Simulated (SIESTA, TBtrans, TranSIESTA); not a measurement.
# Transport through Ru chain with one bond drawn out by 0.3 Å, first of a series, part 3 of 3

Aim: the trend of the conductance over a series that starts from Ru chain with one bond drawn out by 0.3 Å. The current runs along the third cell vector; the first and last atoms are layers of the leads.

SIESTA 5.4.2, TranSIESTA 5.4.2 and TBtrans 5.4.2; PBE, numerical atomic orbitals (DZP), PseudoDojo norm-conserving files converted to PSML; Green functions with half-infinite leads (the session's first sound run).

So far, transmission at the Fermi level: step 4 (T(E) at 0 V, case stretch 0.3 Å) 5.38; step 6 (another cell, case stretch 0.7 Å) 3.05; step 8 (another cell, case stretch 1.2 Å) 1.26.

**10. Transmission at zero bias, case stretch 1.8 Å**

This step: PBE, numerical atomic orbitals (DZP), PseudoDojo norm-conserving files converted to PSML; open system by non-equilibrium Green functions (TBtrans 5.4.2).

Contents of TBT.fdf:

```
TS.Voltage 0 eV
%block TBT.k
  1 0 0 0.0
  0 1 0 0.0
  0 0 1 0.0
%endblock TBT.k
%block TBT.Contour.line
  from -2.0125 eV to 2.0125 eV
  delta 0.025 eV
  method mid-rule
%endblock TBT.Contour.line
TBT.T.Bulk true
TBT.DOS.Gf true
TBT.T.Eig 3
TBT.Elecs.Eta 0.0001 eV
TBT.DOS.A true
TBT.Current.Orb true
%include DEV.fdf
```

Launch:

```
> OMP_NUM_THREADS=1 mpirun -n 2 tbtrans TBT.fdf > s3.tbt0.out
```

What it wrote:

```text
[set-up: chosen lines alone; mixer, timer, moment and ruler lines and repeats of a warning are left out throughout]
                           *  WELCOME TO TBtrans  *
reinit: Reading from file TBT.fdf
reinit: System Label: DEV
tbt: Number of transport k-points = 1
tbt: Electronic temperature (reference)             =  300.0000 K
tbt: No applied bias
tbt:           >> Electrodes <<
tbt: >> Left
tbt:   Chemical shift                               =    0.000000 eV
tbt:   Electronic temperature                       =  300.000000 K
[...]
tbt:   Chemical shift                               =    0.000000 eV
tbt:   Electronic temperature                       =  300.000000 K
tbt:   Electrode self-energy imaginary Eta          =  0.1000E-03 eV
ts:              >> TBtrans contour <<
 Left principal cell is perfect!
 Right principal cell is perfect!
Region (4): [A]-device
  [ 5 -- 8 ]
  [ 1 -- 4 ]
  [ 5 -- 7 ]
  [ 9 -- 12 ]
  [ 6 -- 8 ]
Region (3): [TRI] device region
tbt: [memory] sum of electrode and sparse: 1.022 MB
tbt: Estimated file size of DEV.TBT.nc: 2.563 MB
[...]
Currents (ensure entire Fermi function window):
Left -> Right, V [V] / I [A]:  0.00000     V /  0.00000     A
Left -> Right, V [V] / P [W]:  0.00000     V /  0.00000     W
```

The job ended after 7.6 s (2 MPI ranks of Arm Neoverse N1, shared host; peak memory 0.19 GiB).

One spin. Transmission against energy, zero at the Fermi level:

energy (eV), transmission and a bar:
```
   -2.000      0.031 
   -1.900      0.034 
   -1.800      0.037 
   -1.700      0.041 
   -1.600      0.045 
   -1.500      0.051 #
   -1.400      0.061 #
   -1.300      0.211 ######
   -1.200      0.283 ########
   -1.100      0.319 #########
   -1.000      0.348 ##########
   -0.900      0.375 ###########
   -0.800      0.403 ############
   -0.700      0.433 #############
   -0.600      0.463 ##############
   -0.500      0.495 ###############
   -0.400      0.527 ################
   -0.300      0.560 #################
   -0.200      0.592 ##################
   -0.100      0.624 ###################
    0.000      0.655 ####################
    0.100      0.683 #####################
    0.200      0.710 ######################
    0.300      0.736 #######################
    0.400      0.760 #######################
    0.500      0.781 ########################
    0.600      0.802 #########################
    0.700      0.820 #########################
    0.800      0.838 ##########################
    0.900      0.854 ##########################
    1.000      0.869 ###########################
    1.100      0.884 ###########################
    1.200      0.898 ############################
    1.300      0.911 ############################
    1.400      0.923 #############################
    1.500      0.934 #############################
    1.600      0.945 #############################
    1.700      0.954 ##############################
    1.800      0.961 ##############################
    1.900      0.964 ##############################
    2.000      0.961 ##############################
```

The conductance is 0.655 G0, 0.12 times that of the case stretch 0.3 Å. The largest eigenchannels at the Fermi level pass 0.62, 0.016 and 0.016.

**11. Self-consistent junction, 0 V, case stretch 2.5 Å**

This step: PBE, numerical atomic orbitals (DZP), PseudoDojo norm-conserving files converted to PSML; open system by non-equilibrium Green functions (TranSIESTA 5.4.2).

Changed here: stretch 2.5 Å.

Contents of DEV.fdf:

```
SystemLabel DEV
NumberOfAtoms 12
NumberOfSpecies 1
%block ChemicalSpeciesLabel
  1 44 Ru
%endblock ChemicalSpeciesLabel
LatticeConstant 1.0 Ang
%block LatticeVectors
  9.000000 0.000000 0.000000
  0.000000 9.000000 0.000000
  0.000000 0.000000 29.500000
%endblock LatticeVectors
AtomicCoordinatesFormat Ang
%block AtomicCoordinatesAndAtomicSpecies
  4.500000 4.500000 1.125000 1
  4.500000 4.500000 3.375000 1
  4.500000 4.500000 5.625000 1
  4.500000 4.500000 7.875000 1
  4.500000 4.500000 10.125000 1
  4.500000 4.500000 12.375000 1
  4.500000 4.500000 17.125000 1
  4.500000 4.500000 19.375000 1
  4.500000 4.500000 21.625000 1
  4.500000 4.500000 23.875000 1
  4.500000 4.500000 26.125000 1
  4.500000 4.500000 28.375000 1
%endblock AtomicCoordinatesAndAtomicSpecies
XC.Functional GGA
XC.Authors PBE
PAO.BasisSize DZP
PAO.EnergyShift 0.01 Ry
PAO.SplitNorm 0.15
Mesh.Cutoff 300 Ry
ElectronicTemperature 300 K
Spin non-polarized
MaxSCFIterations 200
SCF.MustConverge true
SCF.DM.Tolerance 0.002
SCF.H.Tolerance 0.03 eV
TS.SCF.DM.Tolerance 0.0001
TS.SCF.H.Tolerance 2.205e-04 Ry
SCF.Mixer.Method Pulay
SCF.Mixer.Weight 0.1
SCF.Mixer.History 10
WriteMullikenPop 1
%block kgrid.MonkhorstPack
  1 0 0 0.0
  0 1 0 0.0
  0 0 6 0.0
%endblock kgrid.MonkhorstPack
%block TS.Elecs
  Left
  Right
%endblock TS.Elecs
%block TS.Elec.Left
  HS ELEC.TSHS
  DM-init bulk
  chemical-potential Left
  semi-inf-direction -A3
  electrode-position 1
  bulk true
  Eta 0.0001 eV
  Out-of-core true
  tbt.Out-of-core false
%endblock TS.Elec.Left
%block TS.Elec.Right
  HS ELEC.TSHS
  DM-init bulk
  chemical-potential Right
  semi-inf-direction +A3
  electrode-position end -1
  bulk true
  Eta 0.0001 eV
  Out-of-core true
  tbt.Out-of-core false
%endblock TS.Elec.Right
%block TS.ChemPots
  Left
  Right
%endblock TS.ChemPots
%block TS.ChemPot.Left
  mu V/2
  contour.eq
    begin
      C-Left
      T-Left
    end
%endblock TS.ChemPot.Left
%block TS.Contour.C-Left
  part circle
  from -100.0 eV + V/2 to -10 kT + V/2
  points 40
  method g-legendre
%endblock TS.Contour.C-Left
%block TS.Contour.T-Left
  part tail
  from prev to inf
  points 10
  method g-fermi
%endblock TS.Contour.T-Left
%block TS.ChemPot.Right
  mu -V/2
  contour.eq
    begin
      C-Right
      T-Right
    end
%endblock TS.ChemPot.Right
%block TS.Contour.C-Right
  part circle
  from -100.0 eV - V/2 to -10 kT - V/2
  points 40
  method g-legendre
%endblock TS.Contour.C-Right
%block TS.Contour.T-Right
  part tail
  from prev to inf
  points 10
  method g-fermi
%endblock TS.Contour.T-Right
TS.Elecs.Neglect.Principal true
TS.Contours.Eq.Pole 2.5 eV
%block TS.Contours.nEq
  neq
%endblock TS.Contours.nEq
%block TS.Contour.nEq.neq
  part line
  from -|V|/2 - 5 kT to |V|/2 + 5 kT
  delta 0.02 eV
  method mid-rule
%endblock TS.Contour.nEq.neq
SaveElectrostaticPotential true
DM.UseSaveDM true
SolutionMethod transiesta
TS.Voltage 0 eV
TS.SCF.dQ.Converge false
TS.Contours.nEq.Eta 0.005 eV
```

Launch:

```
> OMP_NUM_THREADS=1 mpirun -n 2 siesta DEV.fdf > s4.scf0.out
```

What it wrote:

```text
[...]
initatomlists: Number of atoms, orbitals, and projectors:     12   228   216
siesta: k-grid: Number of k-points = 4
ts: Voltage                                         =    0.0000 Volts
Attempting to read DM, EDM from TSDE file... Failed...
Attempting to read DM from file... Failed...
InitMesh: MESH = 96 x 96 x 320 = 2949120
[...]
iscf     Eharris(eV)        E_KS(eV)     FreeEng(eV)     dDmax    Ef(eV) dHmax(eV)
[...]
ts-scf:   13   -41763.618630   -41763.498173   -41763.498173  0.006049 -4.305571  0.096038
[...]
ts-q:    63.035    63.093     0.933    63.093     0.933 -0.526E-02
ts-scf:   16   -41763.523404   -41763.523436   -41763.523436  0.000094 -4.305571  0.002789
[...]
SCF Convergence by DM+H criterion
max |DM_out - DM_in|         :     0.0000936174
max |H_out - H_in|      (eV) :     0.0027888398
     Q(TS) - Q(dev)          :    -0.0052581890
SCF cycle converged after 16 iterations
Total charge                  [Q]  :    191.99474
Excess charge                [dQ]  : -5.25819E-03
siesta:         Total =  -32935.353727
siesta:         Fermi =      -4.305571
dhscf: Vacuum level (max, mean) =    0.046956   -0.088876 eV
Job completed
```

Wall time 2 min (2 MPI ranks); peak memory 0.81 GiB.

The open region is not held to a fixed charge; it ends 0.0053 electron under neutrality, which is small. The largest force on an atom between the electrode layers and over 3 Å from them is 2.5 eV/Å, so this geometry lies well off its minimum at this level.

**12. Transmission at zero bias, case stretch 2.5 Å**

This step: PBE, numerical atomic orbitals (DZP), PseudoDojo norm-conserving files converted to PSML; open system by non-equilibrium Green functions (TBtrans 5.4.2).

TBT.fdf is that of step 10.

Launch:

```
> OMP_NUM_THREADS=1 mpirun -n 2 tbtrans TBT.fdf > s4.tbt0.out
```

What it wrote:

```text
[set-up: chosen lines alone; mixer, timer, moment and ruler lines and repeats of a warning are left out throughout]
                           *  WELCOME TO TBtrans  *
reinit: Reading from file TBT.fdf
reinit: System Label: DEV
tbt: Number of transport k-points = 1
tbt: Electronic temperature (reference)             =  300.0000 K
tbt: No applied bias
tbt:           >> Electrodes <<
tbt: >> Left
tbt:   Chemical shift                               =    0.000000 eV
tbt:   Electronic temperature                       =  300.000000 K
[...]
tbt:   Chemical shift                               =    0.000000 eV
tbt:   Electronic temperature                       =  300.000000 K
tbt:   Electrode self-energy imaginary Eta          =  0.1000E-03 eV
ts:              >> TBtrans contour <<
 Left principal cell is perfect!
 Right principal cell is perfect!
Region (4): [A]-device
  [ 5 -- 8 ]
  [ 1 -- 4 ]
  [ 5 -- 6 ]
  [ 9 -- 12 ]
  [ 7 -- 8 ]
Region (3): [TRI] device region
tbt: [memory] sum of electrode and sparse: 0.993 MB
tbt: Estimated file size of DEV.TBT.nc: 2.232 MB
[...]
Currents (ensure entire Fermi function window):
Left -> Right, V [V] / I [A]:  0.00000     V /  0.00000     A
Left -> Right, V [V] / P [W]:  0.00000     V /  0.00000     W
```

Wall time 7.5 s (2 MPI ranks); peak memory 0.2 GiB.

One spin. Transmission against energy, zero at the Fermi level:

| energy (eV) | transmission |
| --- | --- |
| -2.000 | 0.00342 |
| -1.900 | 0.00372 |
| -1.800 | 0.00405 |
| -1.700 | 0.00444 |
| -1.600 | 0.00490 |
| -1.500 | 0.00551 |
| -1.400 | 0.00657 |
| -1.300 | 0.0445 |
| -1.200 | 0.0673 |
| -1.100 | 0.0798 |
| -1.000 | 0.0905 |
| -0.900 | 0.101 |
| -0.800 | 0.114 |
| -0.700 | 0.127 |
| -0.600 | 0.142 |
| -0.500 | 0.159 |
| -0.400 | 0.177 |
| -0.300 | 0.196 |
| -0.200 | 0.216 |
| -0.100 | 0.237 |
| 0.000 | 0.259 |
| 0.100 | 0.280 |
| 0.200 | 0.302 |
| 0.300 | 0.323 |
| 0.400 | 0.343 |
| 0.500 | 0.362 |
| 0.600 | 0.381 |
| 0.700 | 0.399 |
| 0.800 | 0.417 |
| 0.900 | 0.435 |
| 1.000 | 0.452 |
| 1.100 | 0.469 |
| 1.200 | 0.486 |
| 1.300 | 0.504 |
| 1.400 | 0.521 |
| 1.500 | 0.538 |
| 1.600 | 0.556 |
| 1.700 | 0.578 |
| 1.800 | 0.598 |
| 1.900 | 0.619 |
| 2.000 | 0.639 |

The conductance is 0.259 G0, 0.048 times that of the case stretch 0.3 Å. At the Fermi level one eigenchannel carries it, with T = 0.26. The thermopower is negative, since T(E) rises through the Fermi level. By hand: Mott's formula S = −(π²k²T/3e) d ln T/dE has the factor 7.33 µV/K × eV at 300 K; T(−0.05 eV) = 0.2480 and T(+0.05 eV) = 0.2696 give a slope of 0.834 per eV and S ≈ -6.11 µV/K, against -6.10 from the full integral.

**13. Self-consistent junction, 0 V, case stretch 3.2 Å**

This step: PBE, numerical atomic orbitals (DZP), PseudoDojo norm-conserving files converted to PSML; open system by non-equilibrium Green functions (TranSIESTA 5.4.2).

Changed here: stretch 3.2 Å.

Changes to DEV.fdf since step 11:

```diff
@@ -10,3 +10,3 @@
   0.000000 9.000000 0.000000
-  0.000000 0.000000 29.500000
+  0.000000 0.000000 30.200000
 %endblock LatticeVectors
@@ -20,8 +20,8 @@
   4.500000 4.500000 12.375000 1
-  4.500000 4.500000 17.125000 1
-  4.500000 4.500000 19.375000 1
-  4.500000 4.500000 21.625000 1
-  4.500000 4.500000 23.875000 1
-  4.500000 4.500000 26.125000 1
-  4.500000 4.500000 28.375000 1
+  4.500000 4.500000 17.825000 1
+  4.500000 4.500000 20.075000 1
+  4.500000 4.500000 22.325000 1
+  4.500000 4.500000 24.575000 1
+  4.500000 4.500000 26.825000 1
+  4.500000 4.500000 29.075000 1
 %endblock AtomicCoordinatesAndAtomicSpecies
@@ -48,3 +48,3 @@
   0 1 0 0.0
-  0 0 6 0.0
+  0 0 5 0.0
 %endblock kgrid.MonkhorstPack
```

Launch:

```
> OMP_NUM_THREADS=1 mpirun -n 2 siesta DEV.fdf > s5.scf0.out
```

What it wrote:

```text
[...]
initatomlists: Number of atoms, orbitals, and projectors:     12   228   216
siesta: k-grid: Number of k-points = 3
ts: Voltage                                         =    0.0000 Volts
Attempting to read DM, EDM from TSDE file... Failed...
Attempting to read DM from file... Failed...
InitMesh: MESH = 96 x 96 x 320 = 2949120
[...]
iscf     Eharris(eV)        E_KS(eV)     FreeEng(eV)     dDmax    Ef(eV) dHmax(eV)
[...]
ts-scf:   15   -41763.417308   -41763.481634   -41763.481634  0.002619 -4.310898  0.119102
[...]
ts-q:    63.031    63.093     0.932    63.093     0.932 -0.107E-01
ts-scf:   18   -41763.542890   -41763.543016   -41763.543016  0.000063 -4.310898  0.001409
[...]
SCF Convergence by DM+H criterion
max |DM_out - DM_in|         :     0.0000630365
max |H_out - H_in|      (eV) :     0.0014086517
     Q(TS) - Q(dev)          :    -0.0107083295
SCF cycle converged after 18 iterations
Total charge                  [Q]  :    191.98929
Excess charge                [dQ]  : -1.07083E-02
siesta:         Total =  -32935.373307
siesta:         Fermi =      -4.310898
dhscf: Vacuum level (max, mean) =    0.046956   -0.134466 eV
Job completed
```

The job ended after 1.7 min (2 MPI ranks; peak memory 0.79 GiB).

The open region is not held to a fixed charge; it ends 0.011 electron under neutrality, which is small. The largest force on an atom between the electrode layers and over 3 Å from them is 2.6 eV/Å, so this geometry lies well off its minimum at this level.

**14. T(E) at 0 V, case stretch 3.2 Å**

This step: PBE, numerical atomic orbitals (DZP), PseudoDojo norm-conserving files converted to PSML; open system by non-equilibrium Green functions (TBtrans 5.4.2).

TBT.fdf is that of step 12.

Launch:

```
> OMP_NUM_THREADS=1 mpirun -n 2 tbtrans TBT.fdf > s5.tbt0.out
```

What it wrote:

```text
[set-up: chosen lines alone; mixer, timer, moment and ruler lines and repeats of a warning are left out throughout]
                           *  WELCOME TO TBtrans  *
reinit: Reading from file TBT.fdf
reinit: System Label: DEV
tbt: Number of transport k-points = 1
tbt: Electronic temperature (reference)             =  300.0000 K
tbt: No applied bias
tbt:           >> Electrodes <<
tbt: >> Left
tbt:   Chemical shift                               =    0.000000 eV
tbt:   Electronic temperature                       =  300.000000 K
[...]
tbt:   Chemical shift                               =    0.000000 eV
tbt:   Electronic temperature                       =  300.000000 K
tbt:   Electrode self-energy imaginary Eta          =  0.1000E-03 eV
ts:              >> TBtrans contour <<
 Left principal cell is perfect!
 Right principal cell is perfect!
Region (4): [A]-device
  [ 5 -- 8 ]
  [ 1 -- 4 ]
  [ 5 -- 6 ]
  [ 9 -- 12 ]
  [ 7 -- 8 ]
Region (3): [TRI] device region
tbt: [memory] sum of electrode and sparse: 0.989 MB
tbt: Estimated file size of DEV.TBT.nc: 2.191 MB
[...]
Currents (ensure entire Fermi function window):
Left -> Right, V [V] / I [A]:  0.00000     V /  0.00000     A
Left -> Right, V [V] / P [W]:  0.00000     V /  0.00000     W
```

Run time: 7.5 s. Hardware: 2 MPI ranks; peak memory 0.2 GiB.

One spin. Table of transmission by energy, zero at the Fermi level:

| energy (eV) | transmission |
| --- | --- |
| -2.000 | 3.2e-4 |
| -1.900 | 3.5e-4 |
| -1.800 | 3.8e-4 |
| -1.700 | 4.2e-4 |
| -1.600 | 4.7e-4 |
| -1.500 | 5.3e-4 |
| -1.400 | 6.4e-4 |
| -1.300 | 0.00778 |
| -1.200 | 0.0126 |
| -1.100 | 0.0153 |
| -1.000 | 0.0177 |
| -0.900 | 0.0202 |
| -0.800 | 0.0232 |
| -0.700 | 0.0266 |
| -0.600 | 0.0306 |
| -0.500 | 0.0352 |
| -0.400 | 0.0404 |
| -0.300 | 0.0463 |
| -0.200 | 0.0527 |
| -0.100 | 0.0596 |
| 0.000 | 0.0670 |
| 0.100 | 0.0746 |
| 0.200 | 0.0823 |
| 0.300 | 0.0901 |
| 0.400 | 0.0979 |
| 0.500 | 0.105 |
| 0.600 | 0.113 |
| 0.700 | 0.120 |
| 0.800 | 0.128 |
| 0.900 | 0.135 |
| 1.000 | 0.142 |
| 1.100 | 0.150 |
| 1.200 | 0.158 |
| 1.300 | 0.166 |
| 1.400 | 0.174 |
| 1.500 | 0.182 |
| 1.600 | 0.189 |
| 1.700 | 0.202 |
| 1.800 | 0.215 |
| 1.900 | 0.229 |
| 2.000 | 0.244 |

The conductance is 0.0670 G0, 0.012 times that of the case stretch 0.3 Å. At the Fermi level one eigenchannel carries it, with T = 0.067. The thermopower is negative, since T(E) rises through the Fermi level.

**15. Comparing the runs**

The runs compared:

| case | conductance (G₀) | thermopower (μV/K) |
| --- | --- | --- |
| stretch 0.3 Å | 5.361 | 0.3349 |
| stretch 0.7 Å | 2.990 | 0.7515 |
| stretch 1.2 Å | 1.256 | -1.124 |
| stretch 1.8 Å | 0.6549 | -3.311 |
| stretch 2.5 Å | 0.2588 | -6.101 |
| stretch 3.2 Å | 0.06700 | -8.177 |

The runs together. Transmission against energy, zero at the Fermi level:

| energy (eV) | stretch 0.3 Å | stretch 0.7 Å | stretch 1.2 Å | stretch 1.8 Å | stretch 2.5 Å | stretch 3.2 Å |
| --- | --- | --- | --- | --- | --- | --- |
| -2.000 | 2.05 | 0.721 | 0.184 | 0.0314 | 0.00342 | 3.2e-4 |
| -1.800 | 2.17 | 0.816 | 0.215 | 0.0373 | 0.00405 | 3.8e-4 |
| -1.600 | 2.28 | 0.933 | 0.257 | 0.0453 | 0.00490 | 4.7e-4 |
| -1.400 | 2.40 | 1.12 | 0.340 | 0.0611 | 0.00657 | 6.4e-4 |
| -1.200 | 2.85 | 1.51 | 0.765 | 0.283 | 0.0673 | 0.0126 |
| -1.000 | 3.40 | 1.67 | 0.844 | 0.348 | 0.0905 | 0.0177 |
| -0.800 | 3.69 | 1.81 | 0.912 | 0.403 | 0.114 | 0.0232 |
| -0.600 | 4.05 | 1.96 | 0.984 | 0.463 | 0.142 | 0.0306 |
| -0.400 | 4.56 | 2.16 | 1.06 | 0.527 | 0.177 | 0.0404 |
| -0.200 | 5.11 | 2.53 | 1.15 | 0.592 | 0.216 | 0.0527 |
| 0.000 | 5.38 | 3.05 | 1.26 | 0.655 | 0.259 | 0.0670 |
| 0.200 | 4.04 | 2.33 | 1.24 | 0.710 | 0.302 | 0.0823 |
| 0.400 | 3.60 | 2.34 | 1.28 | 0.760 | 0.343 | 0.0979 |
| 0.600 | 3.60 | 2.34 | 1.30 | 0.802 | 0.381 | 0.113 |
| 0.800 | 3.57 | 2.29 | 1.31 | 0.838 | 0.417 | 0.128 |
| 0.900 | 3.54 | 2.26 | 1.31 | 0.854 | 0.435 | 0.135 |
| 1.000 | 3.51 | 2.22 | 1.31 | 0.869 | 0.452 | 0.142 |
| 1.200 | 3.40 | 2.11 | 1.30 | 0.898 | 0.486 | 0.158 |
| 1.400 | 3.17 | 1.98 | 1.29 | 0.923 | 0.521 | 0.174 |
| 1.600 | 2.65 | 1.84 | 1.27 | 0.945 | 0.556 | 0.189 |
| 1.800 | 2.56 | 1.73 | 1.23 | 0.961 | 0.598 | 0.215 |
| 2.000 | 2.31 | 1.48 | 1.15 | 0.961 | 0.639 | 0.244 |

**16. Trend over the series**

This step: conductance over a series of junctions (SIESTA post-processed).

The members are gathered to read the trend.

Table of conductance by stretch:

| stretch (Å) | conductance (G0 = 2e²/h, a cell) |
| --- | --- |
| 0.30 | 5.36 |
| 0.70 | 2.99 |
| 1.20 | 1.26 |
| 1.80 | 0.655 |
| 2.50 | 0.259 |
| 3.20 | 0.0670 |

Table of thermopower by stretch:

| stretch (Å) | thermopower (μV/K) |
| --- | --- |
| 0.30 | 0.335 |
| 0.70 | 0.752 |
| 1.20 | -1.12 |
| 1.80 | -3.31 |
| 2.50 | -6.10 |
| 3.20 | -8.18 |

**17. Outcome**

| Property | Result |
| --- | --- |
| conductance, stretch 0.3 Å | 5.36 G₀ |
| conductance, stretch 3.2 Å | 0.0670 G₀ |

What this shows: The conductance goes from 5.36 to 0.0670 G0 as the stretch goes from 0.3 to 3.2 Å, falling at every step. In the case stretch 0.3 Å the junction passes 89 % of what the lead's channels allow, close to ballistic. The geometry stands as built, unrelaxed; at zero bias the first case bears forces up to 0.59 eV/Å on atoms away from the electrode layers. No spin polarisation was allowed, although thin structures of Ru can carry moments. The leads are evenly spaced chains of single atoms, an idealisation: real ones can dimerise or buckle, and some carry moments. Of the session's 22 records, 8 are not shown: repeated electrode runs and relaxations, cycles of the same form as earlier ones, some side tests of settings, or summaries that rest on unsound runs.

[Logs are printed without paths, hosts, clocks, repeated set-up lines and the standing remarks that a program may print on its own settings, such as how far it seeks lower states.]

[Hosts, paths, dates, database ids (printed as entryN), source tags and the programs' standing remarks are cut or masked in the printed files.]

[The hand estimate by Mott's formula is printed only where it lies within 25 % of the full integral.]
